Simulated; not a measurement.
# 1T-CdCl2 bilayer (AA) in a perpendicular field

Aim: how the 1T-CdCl2 bilayer (AA) screens a field along its normal, and what the field does to its bands. A positive field points along +c.

Method: plane-wave DFT, PBE-D3(BJ), built-in PAW.

### 1. Starting point

The cell holds 6 atoms: 4 Cl and 2 Cd. Its edges and angles: a = 3.910 Å, b = 3.910 Å, c = 44.378 Å, α = 90.0°, β = 90.0°, γ = 120.0°. Regions: layer 1: 1T-CdCl2, 3 atoms (2 Cl and 1 Cd); layer 2: 1T-CdCl2, 3 atoms (2 Cl and 1 Cd). Vacuum lies along c.

### 2. Relaxing the slab

The starting cell is a guess, so the in-plane lattice and the atoms are relaxed first, with the slab cut off from its images along the normal.

input.yaml

```yaml
crystal:
  lattice:
    - [3.91, 0.0, 0.0]
    - [-1.955, 3.3861593288, 0.0]
    - [0.0, 0.0, 44.3777087662]
  atoms:
    - { symbol: Cl, position: [0.6666666667, 0.3333333333, 0.4247628038] }
    - { symbol: Cd, position: [0.0, 0.0, 0.4449176792] }
    - { symbol: Cl, position: [0.3333333333, 0.6666666667, 0.4650725546] }
    - { symbol: Cl, position: [0.6666666667, 0.3333333333, 0.5349274454] }
    - { symbol: Cd, position: [0.0, 0.0, 0.5550823208] }
    - { symbol: Cl, position: [0.3333333333, 0.6666666667, 0.5752371962] }
  periodic: [true, true, false]
kpoints:
  mp_grid: { grid: [12, 12, 1] }
hamiltonian:
  xc: pbe
  dispersion: d3bj
scf:
  occupations: { method: fermi_dirac, width: 0.05 }
  convergence: { dr2_threshold: 1.0e-09 }
relax:
  f_tol: 0.004
  max_steps: 90
  cell: {}
output:
  write_potential: true
  write_density: true
  volumetric_format: npy
```

The run is started by

```console
> dft run input.yaml --threads 2 --pin off --max-ram 3072MiB --backend cpu --events-out ev --progress --plain --runs-dir out
```

Numbers of over 12 decimals in the logs are rounded to 6 here.

The log of the run:

```text
Warning: relax.cell: scf.convergence.dr2_threshold = 1e-9 eV is looser than the 2.15714073053e-10 eV advised for a relaxation that steers and ends on the stress (1e-10 eV for each atom of the cell: 6, times the square of relax.cell.stress_2d_tol = 0.05 N/m over 16.7 Å (the atoms' height at the walk's start and 5 Å past either face), 2.998e-2 GPa, over a crystal's default 0.05). What an SCF threshold leaves in a stress goes as its square root, and in the free energy as the threshold itself, and one threshold admits the most on a small cell: [figures from the program's tests cut] Set scf.convergence.dr2_threshold to 2.15714073053e-10 eV or tighter. [rest of the remark cut]
Engine: dft, x86_64-unknown-linux-gnu
Pseudopotentials: kind: paw
Pseudopotential: Cl, paw, valence charge 7, recommended cutoff 420 eV (normal), Cl.paw
Pseudopotential: Cd, paw, valence charge 20, recommended cutoff 420 eV (normal), Cd.paw
Functional definition: PBE
  parameter kappa = 0.804
  parameter beta = 0.066725
  exchange = pbe_x(kappa = kappa, mu = beta*pi^2/3)
  correlation = pbe_c(beta = beta)
Crystal: 6 atoms, lattice volume = 587.556 Å³
Basis set: ecut = 420 eV, 11645 PW (Γ), exchange–correlation on 54×54×600 points (8 copies of the dense FFT grid, shifted against one another)
Bands: 41, of which v1, the nominal top of the filled ones, is band 34 counted from 1 (33 counted from 0)
Symmetry: 12 space group operations
Space group: P-3m1 (ITA 164), of the structure as read, at distance tolerance 8.4e-5 Å
k-points: 19 of 144
Non-local potential: Cl, projectors of the file, l = 0: 2, l = 1: 2, l = 2: 2
Non-local potential: Cd, projectors of the file, l = 0: 3, l = 1: 2, l = 2: 2, l = 3: 1
PAW form: soft (Blöchl's): semilocal exchange-correlation on the pseudo side does not see the compensation charge
PAW one-centre angular grid: Cl, 110 points (default); XC on 64 Gauss nodes
PAW one-centre angular grid: Cd, 590 points (default); XC on 64 Gauss nodes
Initial density: superposition of atomic densities (neutral atoms: chi_scale 0, normalization atom), corrected by the library's trained network
Initial wavefunctions: pseudopotential atomic-orbital guess
Functional: x = pbe(κ = 0.804, μ = 0.219515), c = pbe(β = 0.066725)
SCF iter   1: F=—  HF=-20830.911062 eV  |F-HF|=—  |Δ(HF+E_count)|=         —  Δρ=7.95e-4  dr2=3.59e-3  ethr=1.77e-3  ⟨swp⟩=17.8  Hψ=5681  notcnv=0  defer=5
preconditioner: auto → Resta (q_TF=auto, 1.905 Å⁻¹)  ε∞=1.7  [insulator: Δε(μ)=3.663 eV  Ē_g=12.842 eV  σ=0.050 eV  W_gap=1.00  n_scr=68 (ndim 8)  ℏωp=11.0 eV  f_vac=0.774  D(μ)=0.00/eV (n_scr^D=0)  ε∞_Penn≈1.7  vacuum switching on, ρ_ref=1.2e-2 e/Å³]
SCF iter   2: F=—  HF=-20830.911823 eV  |F-HF|=—  |Δ(HF+E_count)|=   7.62e-4  Δρ=3.23e-4  dr2=5.05e-4  ethr=5.28e-6  ⟨swp⟩=4.0  Hψ=2570  notcnv=0  defer=45
SCF iter   3: F=—  HF=-20830.911942 eV  |F-HF|=—  |Δ(HF+E_count)|=   1.19e-4  Δρ=1.47e-4  dr2=9.57e-5  ethr=7.42e-7  ⟨swp⟩=3.4  Hψ=1500  notcnv=0  defer=45
SCF iter   4: F=—  HF=-20830.912075 eV  |F-HF|=—  |Δ(HF+E_count)|=   1.33e-4  Δρ=4.02e-5  dr2=2.37e-5  ethr=1.41e-7  ⟨swp⟩=3.6  Hψ=1696  notcnv=0  defer=45
SCF iter   5: F=—  HF=-20830.912083 eV  |F-HF|=—  |Δ(HF+E_count)|=   7.37e-6  Δρ=1.16e-5  dr2=1.05e-6  ethr=3.48e-8  ⟨swp⟩=2.8  Hψ=1311  notcnv=0  defer=45
SCF iter   6: F=—  HF=-20830.912058 eV  |F-HF|=—  |Δ(HF+E_count)|=   2.48e-5  Δρ=3.63e-6  dr2=7.60e-8  ethr=1.54e-9  ⟨swp⟩=3.4  Hψ=1643  notcnv=0  defer=46
SCF iter   7: F=—  HF=-20830.912058 eV  |F-HF|=—  |Δ(HF+E_count)|=   2.46e-7  Δρ=1.56e-6  dr2=1.12e-8  ethr=1.12e-10  ⟨swp⟩=3.0  Hψ=1669  notcnv=0  defer=46
SCF iter   8: F=-20830.912058 eV  HF=-20830.912058 eV  |F-HF|=2.33e-10  |Δ(HF+E_count)|=   4.38e-8  Δρ=2.48e-7  dr2=4.38e-10  ethr=1.47e-12  ⟨swp⟩=9.8  Hψ=6970  notcnv=0
SCF 1 converged in 8 iterations: F = -20830.912058 eV  dr2 = 4.38e-10
  greatest PAW one-centre occupation: 1.000 electrons in one spin orbital (limit 2), on the Cd atom at site 4 (counted from 0), in its partial waves of l = 0
relax step   1: F+E_penalty+E_count = -20830.91205804 eV  Δ(F+E_penalty+E_count) = +0.000e0 eV  max|allowed force component| = 3.929e0 eV/Å  Δτ_max = 0.0000 Å  P = +26.780 N/m  Ω = 587.556 Å³  fix = [c, alpha, beta]  reactions: c +0.000 N/m  (8 SCF iters, accepted)
Crystal: 6 atoms, lattice volume = 603.341 Å³
Basis set: ecut = 420 eV, 11933 PW (Γ), exchange–correlation on 54×54×600 points (8 copies of the dense FFT grid, shifted against one another)
Initial density: handed on by an earlier stage of this run
Initial wavefunctions: those handed on with the density
iter 1 solved again at ethr=1.36e-4 eV; its pass at ethr=3.10e-3 eV (dr2=9.26e-2 eV) is discarded
SCF iter   1: F=—  HF=-20833.562173 eV  |F-HF|=—  |Δ(HF+E_count)|=         —  Δρ=3.95e-3  dr2=9.33e-2  ethr=1.36e-4  ⟨swp⟩=3.7  Hψ=4998  notcnv=0
preconditioner: auto → Resta (q_TF=auto, 1.896 Å⁻¹)  ε∞=1.8  [insulator: Δε(μ)=3.651 eV  Ē_g=12.522 eV  σ=0.050 eV  W_gap=1.00  n_scr=68 (ndim 8)  ℏωp=10.9 eV  f_vac=0.768  D(μ)=0.00/eV (n_scr^D=0)  ε∞_Penn≈1.8  vacuum switching on, ρ_ref=1.1e-2 e/Å³]
SCF iter   2: F=—  HF=-20833.536780 eV  |F-HF|=—  |Δ(HF+E_count)|=   2.54e-2  Δρ=1.90e-3  dr2=9.95e-3  ethr=1.36e-4  ⟨swp⟩=3.6  Hψ=1206  notcnv=0
SCF iter   3: F=—  HF=-20833.536065 eV  |F-HF|=—  |Δ(HF+E_count)|=   7.15e-4  Δρ=5.14e-4  dr2=6.93e-4  ethr=1.46e-5  ⟨swp⟩=2.5  Hψ=1320  notcnv=0
SCF iter   4: F=—  HF=-20833.536200 eV  |F-HF|=—  |Δ(HF+E_count)|=   1.35e-4  Δρ=1.55e-4  dr2=1.99e-4  ethr=1.02e-6  ⟨swp⟩=3.3  Hψ=1643  notcnv=0
SCF iter   5: F=—  HF=-20833.536155 eV  |F-HF|=—  |Δ(HF+E_count)|=   4.48e-5  Δρ=4.07e-5  dr2=8.33e-6  ethr=2.93e-7  ⟨swp⟩=2.7  Hψ=1367  notcnv=0
SCF iter   6: F=—  HF=-20833.536157 eV  |F-HF|=—  |Δ(HF+E_count)|=   1.64e-6  Δρ=1.78e-5  dr2=2.56e-6  ethr=1.22e-8  ⟨swp⟩=3.7  Hψ=1828  notcnv=0
SCF iter   7: F=—  HF=-20833.536135 eV  |F-HF|=—  |Δ(HF+E_count)|=   2.23e-5  Δρ=5.19e-6  dr2=1.89e-7  ethr=3.77e-9  ⟨swp⟩=2.5  Hψ=1254  notcnv=0
SCF iter   8: F=—  HF=-20833.536135 eV  |F-HF|=—  |Δ(HF+E_count)|=   2.04e-8  Δρ=8.35e-7  dr2=4.87e-9  ethr=2.78e-10  ⟨swp⟩=3.1  Hψ=1521  notcnv=0
SCF iter   9: F=-20833.536135 eV  HF=-20833.536135 eV  |F-HF|=2.40e-10  |Δ(HF+E_count)|=   4.55e-9  Δρ=3.77e-7  dr2=8.42e-10  ethr=1.47e-12  ⟨swp⟩=11.2  Hψ=6202  notcnv=0
SCF 2 converged in 9 iterations: F = -20833.536135 eV  dr2 = 8.42e-10
[...]
SCF iter   7: F=—  HF=-20834.394694 eV  |F-HF|=—  |Δ(HF+E_count)|=   3.30e-5  Δρ=3.07e-6  dr2=4.32e-8  ethr=1.63e-9  ⟨swp⟩=2.7  Hψ=1421  notcnv=0  defer=3
SCF iter   8: F=—  HF=-20834.394694 eV  |F-HF|=—  |Δ(HF+E_count)|=   3.60e-8  Δρ=8.57e-7  dr2=3.28e-9  ethr=6.36e-11  ⟨swp⟩=3.1  Hψ=1684  notcnv=0  defer=3
SCF iter   9: F=-20834.394694 eV  HF=-20834.394694 eV  |F-HF|=1.56e-10  |Δ(HF+E_count)|=   4.90e-9  Δρ=1.79e-7  dr2=2.94e-10  ethr=1.47e-12  ⟨swp⟩=10.9  Hψ=5759  notcnv=0
SCF 3 converged in 9 iterations: F = -20834.394694 eV  dr2 = 2.94e-10
relax step   3: F+E_penalty+E_count = -20834.39469385 eV  Δ(F+E_penalty+E_count) = -8.586e-1 eV  max|allowed force component| = 7.823e-1 eV/Å  Δτ_max = 0.1944 Å  P = +2.541 N/m  Ω = 603.227 Å³  energy of the carried Pulay correction = -7.803e-4 eV  fix = [c, alpha, beta]  reactions: c +0.000 N/m  (9 SCF iters, accepted)
[...]
relax step   4: F+E_penalty+E_count = -20834.58937620 eV  Δ(F+E_penalty+E_count) = -1.947e-1 eV  max|allowed force component| = 2.624e-1 eV/Å  Δτ_max = 0.1941 Å  P = -0.087 N/m  Ω = 600.873 Å³  energy of the carried Pulay correction = -6.644e-4 eV  fix = [c, alpha, beta]  reactions: c -0.000 N/m  (9 SCF iters, accepted)
[...]
relax step   5: F+E_penalty+E_count = -20834.66796737 eV  Δ(F+E_penalty+E_count) = -7.859e-2 eV  max|allowed force component| = 8.144e-2 eV/Å  Δτ_max = 0.1946 Å  P = -0.884 N/m  Ω = 594.691 Å³  energy of the carried Pulay correction = -3.579e-4 eV  fix = [c, alpha, beta]  reactions: c -0.000 N/m  (9 SCF iters, accepted)
[...]
relax step   6: F+E_penalty+E_count = -20834.70317182 eV  Δ(F+E_penalty+E_count) = -3.520e-2 eV  max|allowed force component| = 1.188e-1 eV/Å  Δτ_max = 0.1913 Å  P = -0.991 N/m  Ω = 579.271 Å³  energy of the carried Pulay correction = +4.210e-4 eV  fix = [c, alpha, beta]  reactions: c -0.000 N/m  (10 SCF iters, accepted)
[...]
relax step   7: F+E_penalty+E_count = -20834.71223985 eV  Δ(F+E_penalty+E_count) = -9.068e-3 eV  max|allowed force component| = 9.105e-2 eV/Å  Δτ_max = 0.0987 Å  P = +0.504 N/m  Ω = 568.744 Å³  energy of the carried Pulay correction = +9.646e-4 eV  fix = [c, alpha, beta]  reactions: c +0.000 N/m  (9 SCF iters, accepted)
[...]
relax step   8: F+E_penalty+E_count = -20834.71481010 eV  Δ(F+E_penalty+E_count) = -2.570e-3 eV  max|allowed force component| = 2.353e-3 eV/Å  Δτ_max = 0.0143 Å  P = +0.009 N/m  Ω = 569.900 Å³  energy of the carried Pulay correction = +9.045e-4 eV  fix = [c, alpha, beta]  reactions: c +0.000 N/m  (7 SCF iters, accepted)
Initial wavefunctions: pseudopotential atomic-orbital guess (no wavefunctions were taken with the density)
iter 1 solved again at ethr=2.92e-6 eV; its pass at ethr=3.10e-3 eV (dr2=1.98e-3 eV) is discarded
SCF iter   1: F=—  HF=-20834.714068 eV  |F-HF|=—  |Δ(HF+E_count)|=         —  Δρ=2.98e-5  dr2=8.41e-7  ethr=2.92e-6  ⟨swp⟩=4.7  Hψ=8159  notcnv=0
eigensolver tolerance schedule: the retry pair's looser diagonalisation over-reported the residual by 2357.92 of it (diagonalisation noise at an unbounded share of the residual, at the tolerance the schedule requests for it); recorded, not acted on — ethr = c·dr2/N_el stays at c = 1.0e-1
preconditioner: auto → Resta (q_TF=auto, 1.914 Å⁻¹)  ε∞=1.8  [insulator: Δε(μ)=3.763 eV  Ē_g=12.275 eV  σ=0.050 eV  W_gap=1.00  n_scr=56 (ndim 8)  ℏωp=11.2 eV  f_vac=0.732  D(μ)=0.00/eV (n_scr^D=0)  ε∞_Penn≈1.8  vacuum switching on, ρ_ref=1.1e-2 e/Å³]
SCF iter   2: F=—  HF=-20834.714034 eV  |F-HF|=—  |Δ(HF+E_count)|=   3.38e-5  Δρ=1.36e-5  dr2=2.08e-7  ethr=1.24e-9  ⟨swp⟩=4.3  Hψ=2505  notcnv=0
SCF iter   3: F=—  HF=-20834.714034 eV  |F-HF|=—  |Δ(HF+E_count)|=   1.90e-7  Δρ=3.57e-6  dr2=1.32e-8  ethr=3.06e-10  ⟨swp⟩=2.7  Hψ=1307  notcnv=0
SCF iter   4: F=—  HF=-20834.714034 eV  |F-HF|=—  |Δ(HF+E_count)|=   1.33e-8  Δρ=4.46e-7  dr2=1.20e-9  ethr=1.95e-11  ⟨swp⟩=2.6  Hψ=1562  notcnv=0
SCF iter   5: F=-20834.714034 eV  HF=-20834.714034 eV  |F-HF|=2.33e-10  |Δ(HF+E_count)|=  1.56e-10  Δρ=2.11e-7  dr2=1.31e-10  ethr=1.47e-12  ⟨swp⟩=19.9  Hψ=6394  notcnv=0
SCF 9 converged in 5 iterations: F = -20834.714034 eV  dr2 = 1.31e-10
relax step   9: F+E_penalty+E_count = -20834.71403435 eV  Δ(F+E_penalty+E_count) = +7.758e-4 eV  max|allowed force component| = 2.426e-3 eV/Å  Δτ_max = 0.0000 Å  P = +0.004 N/m  Ω = 569.900 Å³  fix = [c, alpha, beta]  reactions: c +0.000 N/m  stress off target by 4.27e-3 N/m on what of the cell is left free  SCF on the basis re-selected at this cell (its energy is not comparable with the rows above)  (5 SCF iters)
basis re-selected at this cell: Δ(F+E_penalty+E_count) = +7.758e-4 eV, ΔP = -0.005 N/m vs the last step (what re-selecting the basis moved, of the pressure what is left beyond the Pulay correction that the steps carried, after the strain that the cell walked since its last selection, with what the two solves' SCF thresholds leave and, on support functions, any second-order correction that the steps lacked; it is no m [...]
SCF converged after 5 iterations
Free energy (F): -20834.714034 eV
Harris-Foulkes:  -20834.714034 eV  (|F-HF|=2.33e-10)
Internal energy: -20834.714034 eV  (E = F + TS)
E sigma→0 (E₀):  -20834.714034 eV
Fermi energy:    -6.002454 eV
--- Per-component energies (eV) ---
  E_band       = -1934.811701
  E_kinetic    = 1652.633721
  E_local      = -254204.633389  (includes V_loc(G=0)·N_el)
  E_nonlocal   = 185.007111
  E_hartree    = 126217.097586
  E_xc         = -779.836034
  E_vxc        = -928.472600  (∫ρ·V_xc dr)
  E_paw        = -10807.323771  (= ΣΔE_a)
  E_vpaw       = -1073.539411  (= ΣTr[D̂ρ^β])
  E_aug_tail   = 0.000387  (compensation charges beyond the density's cutoff)
  E_ewald      = 116903.571470
  E_disp       = -1.231116  (pairwise vdW)
  E_smearing   = -0.000000  (= −TS)
  E_closure    = 0.000000  (closes the sum)
  Σ components = -20834.714034   (vs F -20834.714034, Δ=0.00e0)
--- Forces (eV/Å), atoms counted from 1 ---
  atom   1  Cl     0.00000000    -0.00000000    -0.00092571
  atom   2  Cd     0.00000000     0.00000000    -0.00054811
  atom   3  Cl     0.00000000     0.00000000     0.00242618
  atom   4  Cl    -0.00000000    -0.00000000    -0.00242618
  atom   5  Cd     0.00000000    -0.00000000     0.00054811
  atom   6  Cl     0.00000000     0.00000000     0.00092571
  max |Σ_I F_I| component: 2.78e-17 eV/Å
--- 2D stress c σ (N/m, compression-positive) ---
        0.004266      -0.000000       0.000000
       -0.000000       0.004266      -0.000000
        0.000000      -0.000000       0.000000
  P = ½ c Tr σ = 0.0043 N/m
--- Band table (eV; the first three rows and the last of 19) ---
  k-point 0: bands = [... 30 lower, -8.0377, -8.0377, -7.9824, -7.9824, -4.2197, -3.7112, -1.7298 (-1.7298°), -1.6597 (-1.6597°), ... 3 higher]
  k-point 1: bands = [... 30 lower, -8.1587, -8.1330, -8.0498, -7.9886, -4.0038, -3.5724, -1.4945 (-1.4945°), -1.4254 (-1.4254°), ... 3 higher]
  k-point 2: bands = [... 30 lower, -8.4958, -8.1857, -8.0756, -8.0002, -3.5188, -3.2728, -0.9789 (-0.9789°), -0.8881 (-0.8881°), ... 3 higher]
  k-point 18: bands = [... 30 lower, -8.4432, -8.4432, -8.1382, -8.1382, -2.7417, -2.5586, 0.3697, 0.3697, ... 3 higher]
  ° read free of the cell's end (the report's vacuum.weakly_bound_levels)
--- Relaxed structure (8 steps of the walk, 8 accepted, 1 SCFs on fresh bases) ---
  F+E_penalty+E_count = -20834.71403435 eV   max|allowed force component| = 2.426e-3 eV/Å   (the final SCF, on the basis selected at the relaxed cell)
  cell:  # Å, volume = 569.8995 Å³
    - [3.850804, 0, 0]
    - [-1.925402, 3.334894, 0]
    - [0, 0, 44.3777087662]
  atoms:
    - { symbol: Cl, position: [0.666667, 0.333333, 0.401046] }
    - { symbol: Cd, position: [0, 0, 0.433809] }
    - { symbol: Cl, position: [0.333333, 0.666667, 0.466390] }
    - { symbol: Cl, position: [0.666667, 0.333333, 0.533610] }
    - { symbol: Cd, position: [0, 0, 0.566191] }
    - { symbol: Cl, position: [0.333333, 0.666667, 0.598954] }
```

Elapsed: 5.3 min, on 2 threads of Intel Xeon at 2.50GHz (Skylake/Cascade Lake), shared host; peak memory 0.96 GiB; 10 min of CPU time.

Relaxation path:

```
step  energy less that of the first step (eV)  largest force component (eV/Å)  volume (Å³)
   1                                   0.0000                          3.9292       587.56
   2                                  -2.6241                          1.9626       603.34
   3                                  -3.4826                          0.7823       603.23
   4                                  -3.6773                          0.2624       600.87
   5                                  -3.7559                          0.0814       594.69
   6                                  -3.7911                          0.1188       579.27
   7                                  -3.8002                          0.0911       568.74
   8                                  -3.8028                          0.0024       569.90
  9*                                  -3.8020                          0.0024       569.90
```

Relaxation steps marked * repeat the geometry before them on a plane-wave basis chosen anew for their cell, so energy and pressure can jump there.

The run keeps the 12 symmetry operations that it works with, so distortions that break them were not tested.

```
cell as run  before  after  change
      a (Å)   3.910  3.851  -1.5 %
      b (Å)   3.910  3.851  -1.5 %
```

The atoms that moved most (Å, along periodic axes as changes of fractional coordinates times the final cell, across vacuum about the mean position):

```
atom     dx     dy      dz  length
 Cl1  0.000  0.000  -1.052   1.052
 Cl6  0.000  0.000   1.052   1.052
 Cd2  0.000  0.000  -0.493   0.493
 Cd5  0.000  0.000   0.493   0.493
 Cl3  0.000  0.000   0.058   0.058
 Cl4  0.000  0.000  -0.058   0.058
```

The relaxed structure:

```xyz
6
Lattice="3.8508 0.0000 0.0000 -1.9254 3.3349 0.0000 0.0000 0.0000 44.3777" Properties=species:S:1:pos:R:3
Cl    1.9254    1.1116   17.7975
Cd    0.0000    0.0000   19.2515
Cl    0.0000    2.2233   20.6973
Cl    1.9254    1.1116   23.6804
Cd    0.0000    0.0000   25.1263
Cl    0.0000    2.2233   26.5802
```

Numbers from this step:

* gap on the k-mesh: 3.763 eV

The lattice constant a goes from 3.910 to 3.851 Å.

[end of part 1 of 3]

[Logs are printed without paths, hosts, clocks, repeated set-up lines and the standing remarks that a program may print on its own settings, such as how far it seeks lower states.]

[Hosts, paths, dates, database ids (printed as entryN), source tags and the programs' standing remarks are cut or masked in the printed files.]

[Maps of the electrostatic potential energy from the program leave out the sawtooth potential of an applied field or a dipole correction, so their vacuum need not be flat; planar profiles and work functions include it.]
